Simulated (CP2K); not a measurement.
# Core excitations of pyridine, part 2 of 2

Aim: the absorption lines of gas-phase pyridine (N K edge), atom by atom, and how they depend on functional, basis and the core-level correction.

CP2K 2026.2; core excitations of pyridine by linear-response TDDFT with core-valence separation.

So far. Step 4 (GW2X correction, N K edge): Against PBEh(45%) in aug-cc-pVDZ, the leading line moves by +4.82 eV, to 399.60 eV. Step 5 (Another functional, N K edge): Against PBEh(45%) in aug-cc-pVDZ, the leading line moves by +2.20 eV, to 396.98 eV; the strength of N4's goes from 0.0518 to 0.0551. The next line of N4 over the strength cut lies 5.26 eV higher, against 5.08.

### 6. GW2X on another functional, N K edge

Level of this step: core excitations by linear-response TDDFT with core-valence separation, all-electron GAPW, BHandHLYP, GW2X correction of the core level (CP2K).

Changed: functional from PBEh(45%) to BHandHLYP and GW2X switched on. The orbitals of the earlier run with this functional and basis are copied in, so most of the SCF is skipped.

Input file run.inp:

```
&GLOBAL
  PROJECT mol
  RUN_TYPE ENERGY
  PRINT_LEVEL LOW
  PREFERRED_DIAG_LIBRARY SCALAPACK
&END GLOBAL
&FORCE_EVAL
  &DFT
    BASIS_SET_FILE_NAME EMSL_BASIS_SETS
    POTENTIAL_FILE_NAME POTENTIAL
    AUTO_BASIS RI_XAS MEDIUM
    CHARGE 0
    &MGRID
      CUTOFF 300
      REL_CUTOFF 50
      NGRIDS 5
    &END MGRID
    &QS
      METHOD GAPW
    &END QS
    &POISSON
      PERIODIC NONE
      PSOLVER WAVELET
    &END POISSON
    &SCF
      SCF_GUESS RESTART
      EPS_SCF 1.0E-07
      MAX_SCF 60
    &END SCF
    &XC
      &XC_FUNCTIONAL
        &HYB_GGA_XC_BHANDHLYP
        &END HYB_GGA_XC_BHANDHLYP
      &END XC_FUNCTIONAL
      &HF
        FRACTION 0.5
        &MEMORY
          MAX_MEMORY 6000
        &END MEMORY
      &END HF
    &END XC
    &XAS_TDP
      &DONOR_STATES
        DEFINE_EXCITED BY_INDEX
        ATOM_LIST 4
        STATE_TYPES 1s
        N_SEARCH 6
        LOCALIZE
      &END DONOR_STATES
      TAMM_DANCOFF T
      N_EXCITED 30
      GRID N 150 200
      &KERNEL
        RI_REGION 3
        &XC_FUNCTIONAL
          &HYB_GGA_XC_BHANDHLYP
          &END HYB_GGA_XC_BHANDHLYP
        &END XC_FUNCTIONAL
        &EXACT_EXCHANGE
          FRACTION 0.5
        &END EXACT_EXCHANGE
      &END KERNEL
      &GW2X
      &END GW2X
    &END XAS_TDP
    &LOCALIZE
    &END LOCALIZE
  &END DFT
  &SUBSYS
    &CELL
      ABC 13 13 13
      PERIODIC NONE
    &END CELL
    &TOPOLOGY
      &CENTER_COORDINATES
      &END CENTER_COORDINATES
    &END TOPOLOGY
    &COORD
      C    -0.393634    1.131456    0.021963
      C    -1.280403    0.069620   -0.165841
      C    -0.771715   -1.232532   -0.185889
      N     0.531792   -1.526382   -0.033727
      C     1.371873   -0.491589    0.149846
      C     0.962711    0.844851    0.185702
      H    -0.752874    2.160353    0.041619
      H    -2.348457    0.241681   -0.297048
      H    -1.439222   -2.086141   -0.329720
      H     2.426428   -0.750235    0.276346
      H     1.693501    1.638918    0.336750
    &END COORD
    &KIND C
      BASIS_SET aug-cc-pVDZ
      POTENTIAL ALL
    &END KIND
    &KIND N
      BASIS_SET aug-cc-pVDZ
      POTENTIAL ALL
    &END KIND
    &KIND H
      BASIS_SET aug-cc-pVDZ
      POTENTIAL ALL
    &END KIND
  &END SUBSYS
&END FORCE_EVAL
```

Launch:

```sh
OMP_NUM_THREADS=4 cp2k.psmp -i run.inp -o run.out
```

Numbers of over 12 decimals in the logs are rounded to 6 here.

What it wrote:

```text
 [... SCF ...]
 Total energy:                                              -248.158446
 [...]
  # Start of calculations for donor state of type 1s for atom   4 of kind N
    The following localized MO(s) have been associated with the donor state(s)
    based on the overlap with the components of a minimal STO basis:
                                             Spin   MO index     overlap(sum)
                                                1          1          0.99245
[...]
4                        0.000073
      Final GW2X shift for this donor MO (eV):   1.941033
    Calculations done:
    First singlet XAS excitation energy (eV):                398.921048
    Ionization potentials for XPS (GW2X):                    405.172916
  !===========================================================================!
  !     End of TDDFPT driven X-rays absorption spectroscopy calculations      !
  !===========================================================================!
 ENERGY| Total FORCE_EVAL ( QS ) energy [hartree]           -246.710730
```

The job ended after 13 s (4 threads of Arm Neoverse V2, shared host; peak memory 2 GiB).

The closing ENERGY line (-246.711 Ha) differs from the SCF total energy (-248.158 Ha); it is printed after the GW2X step and isn't used here.

Against PBEh(45%) in aug-cc-pVDZ, the leading line moves by +4.14 eV, to 398.92 eV. The next line of N4 over the strength cut lies 5.26 eV higher, against 5.08.

```tsv
atom	GW2X shift (eV)	core ionisation energy (eV)	leading line (eV)	term value (eV)
N4	1.94	405.17	398.92	6.25
```

### 7. Another basis, N K edge

Changed: basis from aug-cc-pVDZ to 6-31G*.

Input file run.inp:

```
&GLOBAL
  PROJECT mol
  RUN_TYPE ENERGY
  PRINT_LEVEL LOW
  PREFERRED_DIAG_LIBRARY SCALAPACK
&END GLOBAL
&FORCE_EVAL
  &DFT
    BASIS_SET_FILE_NAME EMSL_BASIS_SETS
    POTENTIAL_FILE_NAME POTENTIAL
    AUTO_BASIS RI_XAS MEDIUM
    CHARGE 0
    &MGRID
      CUTOFF 300
      REL_CUTOFF 50
      NGRIDS 5
    &END MGRID
    &QS
      METHOD GAPW
    &END QS
    &POISSON
      PERIODIC NONE
      PSOLVER WAVELET
    &END POISSON
    &SCF
      SCF_GUESS ATOMIC
      EPS_SCF 1.0E-07
      MAX_SCF 60
    &END SCF
    &XC
      &XC_FUNCTIONAL
        &HYB_GGA_XC_PBEH
          _BETA 0.45
        &END HYB_GGA_XC_PBEH
      &END XC_FUNCTIONAL
      &HF
        FRACTION 0.45
        &MEMORY
          MAX_MEMORY 6000
        &END MEMORY
      &END HF
    &END XC
    &XAS_TDP
      &DONOR_STATES
        DEFINE_EXCITED BY_INDEX
        ATOM_LIST 4
        STATE_TYPES 1s
        N_SEARCH 6
        LOCALIZE
      &END DONOR_STATES
      TAMM_DANCOFF T
      N_EXCITED 30
      GRID N 150 200
      &KERNEL
        RI_REGION 3
        &XC_FUNCTIONAL
          &HYB_GGA_XC_PBEH
            _BETA 0.45
          &END HYB_GGA_XC_PBEH
        &END XC_FUNCTIONAL
        &EXACT_EXCHANGE
          FRACTION 0.45
        &END EXACT_EXCHANGE
      &END KERNEL
    &END XAS_TDP
    &LOCALIZE
    &END LOCALIZE
  &END DFT
  &SUBSYS
    &CELL
      ABC 13 13 13
      PERIODIC NONE
    &END CELL
    &TOPOLOGY
      &CENTER_COORDINATES
      &END CENTER_COORDINATES
    &END TOPOLOGY
    &COORD
      C    -0.393634    1.131456    0.021963
      C    -1.280403    0.069620   -0.165841
      C    -0.771715   -1.232532   -0.185889
      N     0.531792   -1.526382   -0.033727
      C     1.371873   -0.491589    0.149846
      C     0.962711    0.844851    0.185702
      H    -0.752874    2.160353    0.041619
      H    -2.348457    0.241681   -0.297048
      H    -1.439222   -2.086141   -0.329720
      H     2.426428   -0.750235    0.276346
      H     1.693501    1.638918    0.336750
    &END COORD
    &KIND C
      BASIS_SET 6-31G*
      POTENTIAL ALL
    &END KIND
    &KIND N
      BASIS_SET 6-31G*
      POTENTIAL ALL
    &END KIND
    &KIND H
      BASIS_SET 6-31G*
      POTENTIAL ALL
    &END KIND
  &END SUBSYS
&END FORCE_EVAL
```

What it wrote:

```text
 [... SCF ...]
 Total energy:                                              -248.004577
 [...]
  # Start of calculations for donor state of type 1s for atom   4 of kind N
    The following localized MO(s) have been associated with the donor state(s)
    based on the overlap with the components of a minimal STO basis:
                                             Spin   MO index     overlap(sum)
                                                1          1          0.99697
    The next best overlap for spin 1 is 0.00000 for MO with index    1
    Mulliken population analysis retricted to the associated MO(s) yields:
                                                  Spin  MO index     charge
                                                     1         1      0.997
    Calculations done:
    First singlet XAS excitation energy (eV):                394.809075
  !===========================================================================!
  !     End of TDDFPT driven X-rays absorption spectroscopy calculations      !
  !===========================================================================!
 ENERGY| Total FORCE_EVAL ( QS ) energy [hartree]           -248.004577
```

Elapsed: 24 s, on 4 threads; peak memory 1.4 GiB; 50 s of CPU time.

Against PBEh(45%) in aug-cc-pVDZ, the leading line moves by +0.03 eV, to 394.81 eV. The next line of N4 over the strength cut lies 6.75 eV higher, against 5.08.

```tsv
atom	energy (eV)	states	strength, one atom
N4 (bonded to 2 C)	394.81	1	0.0514
	401.56	1	0.0022
	402.13	1	0.0088
	402.44	1	0.0089
```

### 8. Full TDDFT, N K edge

Changed: the Tamm–Dancoff approximation dropped. The orbitals of the earlier run with this functional and basis are copied in, so most of the SCF is skipped.

Input file run.inp:

```
&GLOBAL
  PROJECT mol
  RUN_TYPE ENERGY
  PRINT_LEVEL LOW
  PREFERRED_DIAG_LIBRARY SCALAPACK
&END GLOBAL
&FORCE_EVAL
  &DFT
    BASIS_SET_FILE_NAME EMSL_BASIS_SETS
    POTENTIAL_FILE_NAME POTENTIAL
    AUTO_BASIS RI_XAS MEDIUM
    CHARGE 0
    &MGRID
      CUTOFF 300
      REL_CUTOFF 50
      NGRIDS 5
    &END MGRID
    &QS
      METHOD GAPW
    &END QS
    &POISSON
      PERIODIC NONE
      PSOLVER WAVELET
    &END POISSON
    &SCF
      SCF_GUESS RESTART
      EPS_SCF 1.0E-07
      MAX_SCF 60
    &END SCF
    &XC
      &XC_FUNCTIONAL
        &HYB_GGA_XC_PBEH
          _BETA 0.45
        &END HYB_GGA_XC_PBEH
      &END XC_FUNCTIONAL
      &HF
        FRACTION 0.45
        &MEMORY
          MAX_MEMORY 6000
        &END MEMORY
      &END HF
    &END XC
    &XAS_TDP
      &DONOR_STATES
        DEFINE_EXCITED BY_INDEX
        ATOM_LIST 4
        STATE_TYPES 1s
        N_SEARCH 6
        LOCALIZE
      &END DONOR_STATES
      TAMM_DANCOFF F
      N_EXCITED 30
      GRID N 150 200
      &KERNEL
        RI_REGION 3
        &XC_FUNCTIONAL
          &HYB_GGA_XC_PBEH
            _BETA 0.45
          &END HYB_GGA_XC_PBEH
        &END XC_FUNCTIONAL
        &EXACT_EXCHANGE
          FRACTION 0.45
        &END EXACT_EXCHANGE
      &END KERNEL
    &END XAS_TDP
    &LOCALIZE
    &END LOCALIZE
  &END DFT
  &SUBSYS
    &CELL
      ABC 13 13 13
      PERIODIC NONE
    &END CELL
    &TOPOLOGY
      &CENTER_COORDINATES
      &END CENTER_COORDINATES
    &END TOPOLOGY
    &COORD
      C    -0.393634    1.131456    0.021963
      C    -1.280403    0.069620   -0.165841
      C    -0.771715   -1.232532   -0.185889
      N     0.531792   -1.526382   -0.033727
      C     1.371873   -0.491589    0.149846
      C     0.962711    0.844851    0.185702
      H    -0.752874    2.160353    0.041619
      H    -2.348457    0.241681   -0.297048
      H    -1.439222   -2.086141   -0.329720
      H     2.426428   -0.750235    0.276346
      H     1.693501    1.638918    0.336750
    &END COORD
    &KIND C
      BASIS_SET aug-cc-pVDZ
      POTENTIAL ALL
    &END KIND
    &KIND N
      BASIS_SET aug-cc-pVDZ
      POTENTIAL ALL
    &END KIND
    &KIND H
      BASIS_SET aug-cc-pVDZ
      POTENTIAL ALL
    &END KIND
  &END SUBSYS
&END FORCE_EVAL
```

What it wrote:

```text
 [... SCF ...]
 Total energy:                                              -248.038835
 [...]
  # Start of calculations for donor state of type 1s for atom   4 of kind N
    The following localized MO(s) have been associated with the donor state(s)
    based on the overlap with the components of a minimal STO basis:
                                             Spin   MO index     overlap(sum)
                                                1          1          0.99246
    The next best overlap for spin 1 is 0.00000 for MO with index    1
    Mulliken population analysis retricted to the associated MO(s) yields:
                                                  Spin  MO index     charge
                                                     1         1      0.992
    Calculations done:
    First singlet XAS excitation energy (eV):                394.780524
  !===========================================================================!
  !     End of TDDFPT driven X-rays absorption spectroscopy calculations      !
  !===========================================================================!
 ENERGY| Total FORCE_EVAL ( QS ) energy [hartree]           -248.038835
```

Elapsed: 12 s, on 4 threads; peak memory 2 GiB; 32 s of CPU time.

Against PBEh(45%) in aug-cc-pVDZ, the leading lines stay where they were.

### 9. Another input, N K edge

In this try the input is made faulty on purpose, to show what that does.

Input file run.inp:

```
&GLOBAL
  PROJECT mol
  RUN_TYPE ENERGY
  PRINT_LEVEL LOW
  PREFERRED_DIAG_LIBRARY SCALAPACK
&END GLOBAL
&FORCE_EVAL
  &DFT
    BASIS_SET_FILE_NAME EMSL_BASIS_SETS
    POTENTIAL_FILE_NAME POTENTIAL
    AUTO_BASIS RI_XAS MEDIUM
    CHARGE 0
    &MGRID
      CUTOFF 300
      REL_CUTOFF 50
      NGRIDS 5
    &END MGRID
    &QS
      METHOD GAPW
    &END QS
    &POISSON
      PERIODIC NONE
      PSOLVER WAVELET
    &END POISSON
    &SCF
      SCF_GUESS RESTART
      EPS_SCF 1.0E-07
      MAX_SCF 60
    &END SCF
    &XC
      &XC_FUNCTIONAL
        &HYB_GGA_XC_PBEH
          _BETA 0.45
        &END HYB_GGA_XC_PBEH
      &END XC_FUNCTIONAL
      &HF
        FRACTION 0.45
        &MEMORY
          MAX_MEMORY 6000
        &END MEMORY
      &END HF
    &END XC
    &XAS_TDP
      &DONOR_STATES
        DEFINE_EXCITED BY_INDEX
        ATOM_LIST 4
        STATE_TYPES 1s
        N_SEARCH 6
        LOCALIZE
      &END DONOR_STATES
      TAMM_DANCOFF T
      N_EXCITED 2
      GRID N 150 200
      &KERNEL
        RI_REGION 3
        &XC_FUNCTIONAL
          &HYB_GGA_XC_PBEH
            _BETA 0.45
          &END HYB_GGA_XC_PBEH
        &END XC_FUNCTIONAL
        &EXACT_EXCHANGE
          FRACTION 0.45
        &END EXACT_EXCHANGE
      &END KERNEL
    &END XAS_TDP
    &LOCALIZE
    &END LOCALIZE
  &END DFT
  &SUBSYS
    &CELL
      ABC 13 13 13
      PERIODIC NONE
    &END CELL
    &TOPOLOGY
      &CENTER_COORDINATES
      &END CENTER_COORDINATES
    &END TOPOLOGY
    &COORD
      C    -0.393634    1.131456    0.021963
      C    -1.280403    0.069620   -0.165841
      C    -0.771715   -1.232532   -0.185889
      N     0.531792   -1.526382   -0.033727
      C     1.371873   -0.491589    0.149846
      C     0.962711    0.844851    0.185702
      H    -0.752874    2.160353    0.041619
      H    -2.348457    0.241681   -0.297048
      H    -1.439222   -2.086141   -0.329720
      H     2.426428   -0.750235    0.276346
      H     1.693501    1.638918    0.336750
    &END COORD
    &KIND C
      BASIS_SET aug-cc-pVDZ
      POTENTIAL ALL
    &END KIND
    &KIND N
      BASIS_SET aug-cc-pVDZ
      POTENTIAL ALL
    &END KIND
    &KIND H
      BASIS_SET aug-cc-pVDZ
      POTENTIAL ALL
    &END KIND
  &END SUBSYS
&END FORCE_EVAL
```

What it wrote:

```text
 [... SCF ...]
 Total energy:                                              -248.038835
 [...]
  # Start of calculations for donor state of type 1s for atom   4 of kind N
    The following localized MO(s) have been associated with the donor state(s)
    based on the overlap with the components of a minimal STO basis:
                                             Spin   MO index     overlap(sum)
                                                1          1          0.99246
    The next best overlap for spin 1 is 0.00000 for MO with index    1
    Mulliken population analysis retricted to the associated MO(s) yields:
                                                  Spin  MO index     charge
                                                     1         1      0.992
    Calculations done:
    First singlet XAS excitation energy (eV):                394.781591
  !===========================================================================!
  !     End of TDDFPT driven X-rays absorption spectroscopy calculations      !
  !===========================================================================!
 ENERGY| Total FORCE_EVAL ( QS ) energy [hartree]           -248.038835
```

The job ended after 12 s (4 threads; peak memory 2 GiB).

The input has a fault: far too few excited states. Against PBEh(45%) in aug-cc-pVDZ, the leading lines stay where they were.

```tsv
atom	energy (eV)	states	strength, one atom
N4 (bonded to 2 C)	394.78	1	0.0518
```

### 10. The N K edge level by level

```tsv
level	exact exchange (%)	N4 (eV)
PBEh(45%)	45	394.78
BHandHLYP	50	396.98
PBEh(45%) + GW2X	45	399.60
BHandHLYP + GW2X	50	398.92
```

Leading lines.

### 11. Outcome

* N 1s ionisation energy, PBEh(45%) + GW2X: N4 405.41 eV
* N K edge, leading lines, PBEh(45%) + GW2X: N4 399.60 eV

In words: With GW2X the ionisation energy of N4 follows the functional less (405.41 and 405.17 eV) than the term value does (5.81 and 6.25 eV). At the N K edge the leading line of N4 moves from 394.8 eV (PBEh(45%)) to 397.0 eV (BHandHLYP); with GW2X it lies at 399.6 eV (PBEh(45%)) and 398.9 eV (BHandHLYP). Lines are vertical, at one geometry, with no vibrational structure. GW2X ionisation energies and lines can be off by 1 to 2 eV either way, and a good line position may hide errors that cancel. These values hold no scalar relativity, about 0.2 eV for N 1s. Rydberg lines, and the discretised continuum above threshold, depend on the basis and the box.

[Banner, clock and machine lines of the logs are left out without a mark of their own.]

[Logs are printed without paths, hosts, clocks, repeated set-up lines and the standing remarks that a program may print on its own settings, such as how far it seeks lower states.]

[Hosts, paths, dates, database ids (printed as entryN), source tags and the programs' standing remarks are cut or masked in the printed files.]
